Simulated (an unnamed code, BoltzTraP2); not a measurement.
## What limits the mobility in TlCuI2 (invented, started as CuAu-ordered zincblende): zone-centre phonons and dielectric response

unnamed code; DFT PBE, scalar-relativistic, plane waves, PAW.

The response to fields and displacements at Γ gives ε∞, the Born charges and the optical modes.

Contents of input.yaml:

```yaml
crystal:
  lattice:
    - [4.5422244823, 0.0, 0.0]
    - [0.0, 4.5422244823, 0.0]
    - [0.0, 0.0, 7.8628202676]
  atoms:
    - { symbol: Cu, position: [0.0, 0.0, 0.0] }
    - { symbol: Tl, position: [0.5, 0.5, 0.5] }
    - { symbol: I, position: [0.0, 0.5, 0.1769777429] }
    - { symbol: I, position: [0.5, 0.0, 0.8230222571] }
kpoints:
  mp_grid: { grid: [6, 6, 4] }
hamiltonian:
  xc: pbe
scf:
  occupations: { method: fixed }
output:
  eigenvalues: true
phonons:
  method: dfpt
  dielectric: true
  rigid_motions: translations
```

The run is started by

```bash
$ dft run input.yaml --threads 2 --pin off --max-ram 5120MiB --backend cpu --events-out ev --progress --plain --runs-dir out
```

Before running it: what should come out for the Born charge?

Neutrality makes the Born charges add up to zero. The most electronegative element, I, alone carries negative charge. Symmetry leaves 3 kinds of site among the 4 atoms, and equivalent atoms share their principal values.

This step gave:

```
gap on the ground-state mesh : 0.9566 eV
```

ε∞:

```
4.94 0.00 0.00
0.00 4.94 0.00
0.00 0.00 6.49
```

ε₀ (ions relaxed, fixed cell):

```
 6.98  0.00  0.00
 0.00  6.98  0.00
 0.00  0.00 13.47
```

Born charge (rows field, columns displacement) (e), principal values of the symmetric part by kind of site:

```
atom  atoms with these values    low  middle   high   mean
 Cu1                        1   0.95    1.22   1.22   1.13
 Tl2                        1   1.03    1.03   2.89   1.65
  I3                        2  -1.92   -1.17  -1.08  -1.39
```

In full for Cu1:

```
1.22 0.00 0.00
0.00 1.22 0.00
0.00 0.00 0.95
```

No LO-TO term; unit eigenvectors of the mass-weighted matrix. The modes at Γ (shares of kinetic energy by element, %):

```
mode  frequency (cm⁻¹)  symmetry  Cu %  Tl %  I %
   1               0.0         -    12    39   49
   2               0.0         -    12    39   49
   3               0.0         -    12    39   49
   4              28.5         E    27    36   38
   5              28.5         E    27    36   38
   6              63.6         -     3    60   37
   7              65.2         -     3    25   72
   8              65.2         -     3    25   72
   9             101.1        A1     0     0  100
  10             103.6        B2    85     1   14
  11             114.7         E    58     0   42
  12             114.7         E    58     0   42
```

Displacements in mode 5 (28.5 cm⁻¹), the largest set to 1:
```
Cu1  0.62 -1.00  0.00
Tl2 -0.40  0.64  0.00
I3  -0.16 -0.80  0.00
I4   0.50  0.26  0.00
```

Displacements in mode 12 (114.7 cm⁻¹), the largest set to 1:
```
Cu1  0.00  1.00  0.00
Tl2  0.00  0.00  0.00
I3   0.00 -0.59  0.00
I4   0.00  0.09  0.00
```

The run (unnamed code, DFPT phonons, PBE, TlCuI2, 4 atoms, k-mesh 6×6×4, cutoff 420 eV) took 4.4 min on 2 threads of Arm Neoverse V2, shared host.

[Launcher and loader lines and one remark on files are left out of these logs.]

[Logs are printed without paths, hosts, clocks, repeated set-up lines and the standing remarks that a program may print on its own settings, such as how far it seeks lower states.]

[Hosts, paths, dates, database ids (printed as entryN), source tags and the programs' standing remarks are cut or masked in the printed files.]
